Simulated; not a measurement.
# Stack of 1T-NiS2 under honeycomb BAs, shifted by two thirds of the diagonal in a perpendicular field, part 2 of 2

What dipole does a perpendicular field induce in the stack of 1T-NiS2 under honeycomb BAs, shifted by two thirds of the diagonal, and does the gap follow? A positive field points along +c.

Plane-wave DFT, PBE-D3(BJ), built-in PAW.

So far. Step 2 (Relaxing the slab): The lattice constant a goes from 3.370 to 3.352 Å.

### 3. Atoms held, field 0, start network

A sawtooth potential applies the field, turning back in the middle of the vacuum. With the dipole correction the typed value is the field outside the slab. The induced dipole is small, so the SCF threshold is tight.

The cell differs from the one that the last finished run ended in (c 41.037 → 23.617 Å).

input.yaml reads:

```yaml
crystal:
  lattice:
    - [3.3520478173, 0.0, 0.0]
    - [-1.6760239087, 2.9029585645, 0.0]
    - [0.0, 0.0, 23.6165750559]
  atoms:
    - { symbol: S, position: [0.6666666667, 0.3333333333, 0.3810882814] }
    - { symbol: Ni, position: [0.0, 0.0, 0.4304667173] }
    - { symbol: S, position: [0.3333333333, 0.6666666667, 0.479557286] }
    - { symbol: As, position: [0.3333333333, 0.6666666667, 0.6147553273] }
    - { symbol: B, position: [0.0, 0.0, 0.6189117186] }
kpoints:
  mp_grid: { grid: [18, 18, 1] }
  band_path:
    path: [[0, 0, 0], [0.5, 0, 0], [0.33333333, 0.33333333, 0], [0, 0, 0]]
    npoints: 16
hamiltonian:
  xc: pbe
  dispersion: d3bj
scf:
  occupations: { method: fermi_dirac, width: 0.02585 }
  convergence: { dr2_threshold: 1.0e-10 }
efield:
  axis: 3
  dipole_correction: true
  ramp_position: 0.97
  ramp_width: 0.06
  amplitude: 0
output:
  dos: { projected: true, e_range: [-6, 5] }
  write_potential: true
  write_density: true
  volumetric_format: npy
  elf: true
```

Started as:

```console
> dft run input.yaml --threads 2 --pin off --max-ram 3072MiB --backend cpu --events-out ev --progress --plain --runs-dir out
```

Numbers of over 12 decimals in the logs are rounded to 6 here.

Log:

```text
[...]
Crystal: 5 atoms, lattice volume = 229.809 Å³
Basis set: ecut = 420 eV, 4543 PW (Γ)
Bands: 29, of which v1, the nominal top of the filled ones, is band 24 counted from 1 (23 counted from 0)
Symmetry: 6 space group operations
[...]
k-points: 37 of 324 (time reversal used)
[...]
SCF iter   1: F=—  HF=-12657.111862 eV  |F-HF|=—  |Δ(HF+E_count)|=         —  Δρ=6.19e-3  dr2=1.43e-1  ethr=1.77e-3  p=0.079 e·Å  D=6.20e-2 V/Å  ΔV_dip=-1.47 eV  dr2_dipole=2.73e-2  V_vac-E_F(+/−)=4.32/5.78 eV  ⟨swp⟩=10.0  Hψ=5730  notcnv=0
efield: sawtooth ramp at fractional position 0.9700 (set: `efield.ramp_position`, or a place that a band, a saddle search or an elastic batch's reference lends), width 0.0600; the density the first Hamiltonian is built on has a dipole p = 0.079 e·Å; the dipole correction subtracts the counter field D = 6.20e-2 V/Å, which shifts the + side's vacuum level by -1.47 eV against the − side's; the planar-averaged density in the ramp window peaks in size at 2.8e-5 e/Å³
[...]
SCF iter   2: F=—  HF=-12657.577096 eV  |F-HF|=—  |Δ(HF+E_count)|=   4.65e-1  Δρ=3.93e-2  dr2=9.15e0  ethr=2.98e-4  p=-0.053 e·Å  D=-4.17e-2 V/Å  ΔV_dip=0.98 eV  dr2_dipole=2.43e0  V_vac-E_F(+/−)=6.28/5.29 eV  ⟨swp⟩=4.1  Hψ=2563  notcnv=0  defer=18  recentre
[...]
SCF iter  13: F=-12657.101981 eV  HF=-12657.101981 eV  |F-HF|=6.18e-11  |Δ(HF+E_count)|=    0.00e0  Δρ=4.93e-8  dr2=9.68e-12  ethr=1.00e-12  p=0.043 e·Å  D=3.39e-2 V/Å  ΔV_dip=-0.80 eV  dr2_dipole=1.90e-12  V_vac-E_F(+/−)=4.74/5.54 eV  ⟨swp⟩=6.2  Hψ=2887  notcnv=0
SCF 1 converged in 13 iterations: F = -12657.101981 eV  dr2 = 9.68e-12
[...]
NSCF: frozen V_eff on 49 k-points
efield: sawtooth ramp at fractional position 0.9700 (kept from the solve that this one continues, or follows in the run), width 0.0600; the density the first Hamiltonian is built on has a dipole p = 0.043 e·Å; the dipole correction subtracts the counter field D = 3.39e-2 V/Å, which shifts the + side's vacuum level by -0.80 eV against the − side's; the planar-averaged density in the ramp window peaks in size at 1.2e-5 e/Å³
[...]
SCF converged after 13 iterations
Free energy (F): -12657.101981 eV
[...]
Internal energy: -12657.101981 eV  (E = F + TS)
E sigma→0 (E₀):  -12657.101981 eV
Entropy (-TS):   -0.000000 eV (-0.000 meV/atom)
Fermi energy:    -0.161296 eV
Dipole field:    D = 0.033907 V/Å  (p = 0.043063 e·Å, saw-weighted, corrected)
Work function:   Φ+ = 4.7380 eV   Φ− = 5.5388 eV
Levels:          The Fermi level and band energies are counted from a zero that moves with the ramp; work functions are not
[...]
--- Band table (eV; the first three rows and the last of 37) ---
  k-point 0: bands = [... 20 lower, -1.7028, -1.0763, -0.5400, -0.5400, 1.3658, 1.3658, 3.6369, 3.8381, ... 1 higher]
  k-point 1: bands = [... 20 lower, -1.7524, -1.0226, -0.6630, -0.5746, 1.1969, 1.3401, 3.7226, 3.8923, ... 1 higher]
  k-point 2: bands = [... 20 lower, -1.9186, -0.9793, -0.8282, -0.6838, 0.7865, 1.2812, 3.6640, 4.0391, ... 1 higher]
  k-point 36: bands = [... 20 lower, -2.6424, -2.0174, -1.8572, -0.4318, 0.3533, 0.3629, 0.7464, 5.7909, ... 1 higher]
```

It took 56 s on 2 threads of Intel Xeon at 2.50GHz (Skylake/Cascade Lake), shared host; peak memory 0.63 GiB; 1.7 min of CPU time.

Numbers from this step:

```
dipole along the normal            : 0.04306 e·Å
gap along the path                 : 0.5799 eV
smallest direct gap along the path : 0.7851 eV
step between the vacuum levels     : -0.8008 eV
ionisation energy, upper face      : 5.009 eV
electron affinity, upper face      : 4.429 eV
ionisation energy, lower face      : 5.809 eV
gap, the smaller of path and mesh  : 0.5799 eV
```

Running mean over a fixed 2.5 Å (it still follows the layers) of the planar mean; the ramp of the sawtooth is left out. Electron's electrostatic potential energy less the Fermi level against z:

z (Å), electron's electrostatic potential energy less the Fermi level (eV) and a bar from the least value:
```
        3       5.54 ##############################
        4       5.54 ##############################
        5       5.54 ##############################
        6       5.51 ##############################
        7       4.93 #############################
        8       0.72 ####################
        9      -5.25 ########
       10      -8.97 
       11      -7.25 ####
       12      -1.62 ###############
       13       0.31 ###################
       14      -3.89 ###########
       15      -4.11 ##########
       16       0.83 ####################
       17       4.42 ############################
       18       4.72 ############################
       19       4.74 ############################
       20       4.74 ############################
```

The density of states has structure finer than the step of the table below, so its rows give means over 0.2 eV, whole bins alone (the curve runs from -6 to 2.3 eV). Peaks (eV: height): -5.09: 8.75, -4.90: 8.48, -3.93: 10.4, -2.55: 9.99, -2.28: 15.9, -2.14: 11.5, 1.00: 8.66.

Density of states against energy, zero at the Fermi level of the run, which the smearing sets inside the gap; means over each step:

```
energy (eV)  density of states (states/eV a cell)
       -5.8                                  2.16
       -5.6                                  2.32
       -5.4                                  4.22
       -5.2                                  4.07
       -5.0                                  5.62
       -4.8                                  2.53
       -4.6                                  3.00
       -4.4                                  4.97
       -4.2                                  4.49
       -4.0                                  5.81
       -3.8                                  3.89
       -3.6                                  4.10
       -3.4                                  3.93
       -3.2                                  3.32
       -3.0                                  4.28
       -2.8                                  3.60
       -2.6                                  4.59
       -2.4                                  5.04
       -2.2                                  7.46
       -2.0                                  4.38
       -1.8                                  3.18
       -1.6                                  5.03
       -1.4                                  1.56
       -1.2                                  3.33
       -1.0                                  4.18
       -0.8                                  3.00
       -0.6                                  3.33
       -0.4                                 0.783
       -0.2                               0.00618
        0.0                                     0
        0.2                                2.4e-4
        0.4                                  2.87
        0.6                                  3.50
        0.8                                  2.83
        1.0                                  5.31
        1.2                                  3.53
        1.4                                  3.01
        1.6                                 0.857
        1.8                                 0.615
        2.0                                 0.509
        2.2                                 0.465
```

Projected DOS per atom over height of the atomic layer and energy from the Fermi level. Layers: S Ni S BAs from below.

Ten even steps from '_' (0.01 states/eV) to '@' (4.16 states/eV), each cell a mean:
```
________
________
::..::__
--::--__
::::::__
________
________
::__::__
::..::..
..::..__
::++..__
..##..__
..@@....
..--....
..--....
..--....
::--....
..++::__
..::..__
--::--__
::::::__
..__..__
```
Columns: height of the atomic layer (Å) from 9 to 14.6 (not evenly spaced); rows upwards: energy from the Fermi level (eV) from -5.96 to 2.23.

The electronic bands at the labelled points (eV, zero at the Fermi level of the run, which the smearing sets inside the gap):

```
  point  band 21  band 22  band 23  band 24  band 25  band 26  band 27  band 28
      Γ    -1.54    -0.92    -0.38    -0.38     1.53     1.53     3.80     4.00
halfway    -2.22    -1.40    -1.12    -0.76     0.37     1.34     3.08     4.54
      M    -2.38    -2.31    -2.08    -1.07     1.03     1.36     1.36     2.37
halfway    -2.40    -2.06    -1.71    -0.78     0.65     0.94     1.28     4.35
      K    -2.48    -1.86    -1.70    -0.27     0.51     0.52     0.91     5.95
halfway    -2.26    -1.61    -1.45    -0.64     0.58     0.83     3.98     4.60
      Γ    -1.54    -0.92    -0.38    -0.38     1.53     1.53     3.80     4.00
```

Valence density in the ca plane at fractional y = 0.667, with atoms of S and As within 0.2 Å of it. It is the smooth field of the valence electrons, not physical close to the nuclei.

Ten steps, logarithmic in the rise over the least value, from '0' (0 e/Å³) to '9' (23 e/Å³), each cell a mean:
```
00000000000000000001222221110000001121100000
00000000000000000001222221110000001111100000
00000000000000000001222221111000001222100000
00000000000000000000111112332110012332100000
00000000000000000000000113333210114775210000
00000000000000000000000123323321125997310000
00000000000000000000000113323310125896210000
00000000000000000000011112333210013453210000
00000000000000000001111112222100011222100000
```
Columns run along c (16.0 Å, from fractional 0.07 to 0.74 of the cell), rows up along a (3.4 Å). Atoms in or near the plane, at fractional coordinates: S at (0.48, 0.33), As at (0.61, 0.33).

Electrostatic potential energy in the ca plane at fractional y = 0.667, with atoms of S and As within 0.2 Å of it. With pseudopotentials it is smooth inside the atoms' cores, unlike the true potential.

Ten even steps from '0' (-25 eV) to '9' (5 eV), each cell a mean:
```
99999999999999999998766667889999998777899999
99999999999999999998666667899999998777899999
99999999999999999998777777788999988767899999
99999999999999999999888886434799985334789999
99999999999999999999999873000489863573489999
99999999999999999999999871000279844997379999
99999999999999999999999872000289853895379999
99999999999999999999988885102689873332689999
99999999999999999998888777767899987556899999
```
Columns run along c (16.0 Å, from fractional 0.07 to 0.74 of the cell; values clipped at the 3rd and 97th percentile), rows up along a (3.4 Å). Atoms in or near the plane, at fractional coordinates: S at (0.48, 0.33), As at (0.61, 0.33).

ELF in the ca plane at fractional y = 0.667, with atoms of S and As within 0.2 Å of it. It is the smooth field of the valence electrons, not physical close to the nuclei.

Ten even steps from '0' (0.00) to '9' (0.91), each cell a mean:
```
00000000000000002468886311232100135666532000
00000000000000012478886311221000024555431000
00000000000000001356775212565410146777642100
00000000000000000123443236888851267777764200
00000000000000000001111148768972366435665310
00000000000000000000000157306983465213676410
00000000000000000000000158537982365324675310
00000000000000000011221147889961366656764210
00000000000000001245664224787630257777653100
```
Columns run along c (16.0 Å, from fractional 0.07 to 0.74 of the cell), rows up along a (3.4 Å). Atoms in or near the plane, at fractional coordinates: S at (0.48, 0.33), As at (0.61, 0.33).

The gap is 0.58 eV, with the valence edge 5.01 eV and the conduction edge 4.43 eV under the upper vacuum level.

### 4. Single point, field 0.1 V/Å

input.yaml: that of step 3 with these lines changed.

```diff
@@ -25,7 +25,6 @@
   dipole_correction: true
-  ramp_position: 0.97
-  ramp_width: 0.06
-  amplitude: 0
+  ramp_position: 0.9488
+  ramp_width: 0.1041
+  amplitude: 0.1
 output:
-  dos: { projected: true, e_range: [-6, 5] }
   write_potential: true
@@ -33,2 +32 @@
   volumetric_format: npy
-  elf: true
```

Log:

```text
[...]
Crystal: 5 atoms, lattice volume = 229.809 Å³
Basis set: ecut = 420 eV, 4543 PW (Γ)
Bands: 29, of which v1, the nominal top of the filled ones, is band 24 counted from 1 (23 counted from 0)
Symmetry: 6 space group operations
[...]
k-points: 37 of 324 (time reversal used)
[...]
k-point 0: bands = [... 20 lower, -1.7091, -1.0828, -0.5455, -0.5455, 1.3606, 1.3606, 3.6656, 4.0245, ... 1 higher]
  k-point 1: bands = [... 20 lower, -1.7582, -1.0297, -0.6682, -0.5801, 1.1917, 1.3350, 3.7527, 4.0768, ... 1 higher]
  k-point 2: bands = [... 20 lower, -1.9237, -0.9881, -0.8322, -0.6891, 0.7811, 1.2759, 3.6901, 4.2264, ... 1 higher]
  k-point 36: bands = [... 20 lower, -2.6461, -2.0188, -1.8632, -0.4164, 0.3473, 0.3929, 0.7507, 5.8202, ... 1 higher]
[key lines of the parts left out:]
SCF converged after 16 iterations
Free energy (F): -12657.108375 eV
Fermi energy:    -0.156599 eV
Dipole field:    D = 0.066778 V/Å  (p = 0.084809 e·Å, saw-weighted, corrected)
```

Elapsed: 58 s, on 2 threads; peak memory 0.62 GiB.

The dipole is 0.0848 e·Å, 0.0417 e·Å from its value without field, and the gap 0.559 eV.

### 5. Atoms held, field -0.1 V/Å

input.yaml: that of step 4 with these lines changed.

```diff
@@ -27,3 +27,3 @@
   ramp_width: 0.1041
-  amplitude: 0.1
+  amplitude: -0.1
 output:
```

Log:

```text
[...]
Crystal: 5 atoms, lattice volume = 229.809 Å³
Basis set: ecut = 420 eV, 4543 PW (Γ)
Bands: 29, of which v1, the nominal top of the filled ones, is band 24 counted from 1 (23 counted from 0)
Symmetry: 6 space group operations
[...]
k-points: 37 of 324 (time reversal used)
[...]
k-point 0: bands = [... 20 lower, -1.6958, -1.0690, -0.5336, -0.5336, 1.3718, 1.3718, 3.5797, 3.6582, ... 1 higher]
  k-point 1: bands = [... 20 lower, -1.7459, -1.0147, -0.6569, -0.5683, 1.2030, 1.3462, 3.6459, 3.7325, ... 1 higher]
  k-point 2: bands = [... 20 lower, -1.9128, -0.9698, -0.8232, -0.6776, 0.7927, 1.2873, 3.6370, 3.8311, ... 1 higher]
  k-point 36: bands = [... 20 lower, -2.6379, -2.0153, -1.8502, -0.4472, 0.3329, 0.3600, 0.7433, 5.7611, ... 1 higher]
[key lines of the parts left out:]
SCF converged after 16 iterations
Free energy (F): -12657.099760 eV
Fermi energy:    -0.165302 eV
Dipole field:    D = 0.001073 V/Å  (p = 0.001362 e·Å, saw-weighted, corrected)
```

Run time: 57 s. Hardware: 2 threads; peak memory 0.62 GiB.

The dipole is 0.00136 e·Å, -0.0417 e·Å from its value without field, and the gap 0.602 eV.

### 6. Response, atoms held

This step: plane-wave DFT, PBE-D3(BJ), built-in PAW; response to a field along the normal, atoms held.

The dipoles give the slope, and the difference of two potentials shows where the field is screened.

This step gave:

```yaml
equivalent_conductor_thickness_p_eps_0ae: 7.759 Å
distance_between_the_outer_atoms: 5.617 Å
```

Table of dipole of the cell by applied field:

```
applied field (V/Å)  dipole of the cell (e·Å)
            -0.1000                   0.00136
             0.0000                    0.0431
             0.1000                    0.0848
```

Local field over the applied field, running mean. From the potentials at -0.1 and 0.1 V/Å; running mean over 2.8 Å. Local field over applied field against z:

```
z (Å)  local field over applied field
  4.5                           0.998
  5.0                           0.995
  5.5                           0.986
  6.0                           0.962
  6.5                           0.906
  7.0                           0.797
  7.5                           0.648
  8.0                           0.483
  8.5                           0.318
  9.0                           0.172
  9.5                          0.0708
 10.0                          0.0229
 10.5                          0.0116
 11.0                          0.0295
 11.5                          0.0618
 12.0                          0.0865
 12.5                          0.0958
 13.0                           0.102
 13.5                          0.0975
 14.0                          0.0834
 14.5                           0.111
 15.0                           0.207
 15.5                           0.350
 16.0                           0.508
 16.5                           0.676
 17.0                           0.827
 17.5                           0.924
 18.0                           0.971
 18.5                           0.989
 19.0                           0.996
```

Electrons, planar mean, per unit field. Table of induced electron density by z:

z (Å), induced electron density (e/Å³ per V/Å) and a bar from the least value:
```
      4.5    0.00001 ###############
      5.0    0.00002 ###############
      5.5    0.00005 ###############
      6.0    0.00015 ################
      6.5    0.00040 #################
      7.0    0.00103 ###################
      7.5    0.00230 #########################
      8.0    0.00357 ##############################
      8.5    0.00227 #########################
      9.0    0.00092 ###################
      9.5    0.00043 #################
     10.0    0.00001 ###############
     10.5   -0.00004 ###############
     11.0   -0.00008 ###############
     11.5   -0.00040 #############
     12.0   -0.00106 ##########
     12.5   -0.00045 #############
     13.0    0.00065 ##################
     13.5    0.00101 ###################
     14.0   -0.00031 ##############
     14.5    0.00026 ################
     15.0   -0.00041 #############
     15.5   -0.00356 
     16.0   -0.00349 
     16.5   -0.00192 #######
     17.0   -0.00082 ############
     17.5   -0.00032 ##############
     18.0   -0.00011 ###############
     18.5   -0.00004 ###############
     19.0   -0.00001 ###############
```

The smaller of the gaps on the path and on the k-mesh, counted as 0 under 0.03 eV. Gap against applied field:

```
applied field (V/Å)  gap (eV)
            -0.1000     0.602
             0.0000     0.580
             0.1000     0.559
```

By hand: between -0.1 and 0.1 V/Å the dipole changes by 0.08345 e·Å, a slope of 0.4172 e·Å²/V. A perfect conductor of thickness t has p = ε₀AEt, so t = 180.95 × 0.4172 / 9.731 = 7.76 Å (e/ε₀ = 180.95 V·Å, A in Å²).

The induced dipole is that of a conductor 7.76 Å thick.

### 7. Results

```
gap without field                          : 0.580 eV
ionisation energy, upper face              : 5.01 eV
electron affinity, upper face              : 4.43 eV
step between the vacuum levels             : -0.801 eV
equivalent conductor thickness, atoms held : 7.76 Å
```

**Reading.** The induced dipole equals that of a perfect conductor 7.76 Å thick, while the outer atoms lie 5.62 Å apart; an out-of-plane ε follows only once a thickness t is chosen, by 1 − 1/ε = 7.76 Å / t. The two faces differ: the vacuum level above lies 0.80 eV lower than the one below. The gap goes from 0.58 eV to 0.60 eV at -0.1 V/Å. Semilocal functionals give gaps that are too small, and excitons are not included. The main runs have no spin polarisation; a magnetic state could lie lower and would change these results. Spin-orbit coupling is left out.

[Logs are printed without paths, hosts, clocks, repeated set-up lines and the standing remarks that a program may print on its own settings, such as how far it seeks lower states.]

[Hosts, paths, dates, database ids (printed as entryN), source tags and the programs' standing remarks are cut or masked in the printed files.]

[Maps of the electrostatic potential energy from the program leave out the sawtooth potential of an applied field or a dipole correction, so their vacuum need not be flat; planar profiles and work functions include it.]

[The density of states shown here was stored with 400 of the rows of the run's finer table, so its peaks can read low, often by over a quarter, or be missed, and its means over a window can be off by a tenth or more.]
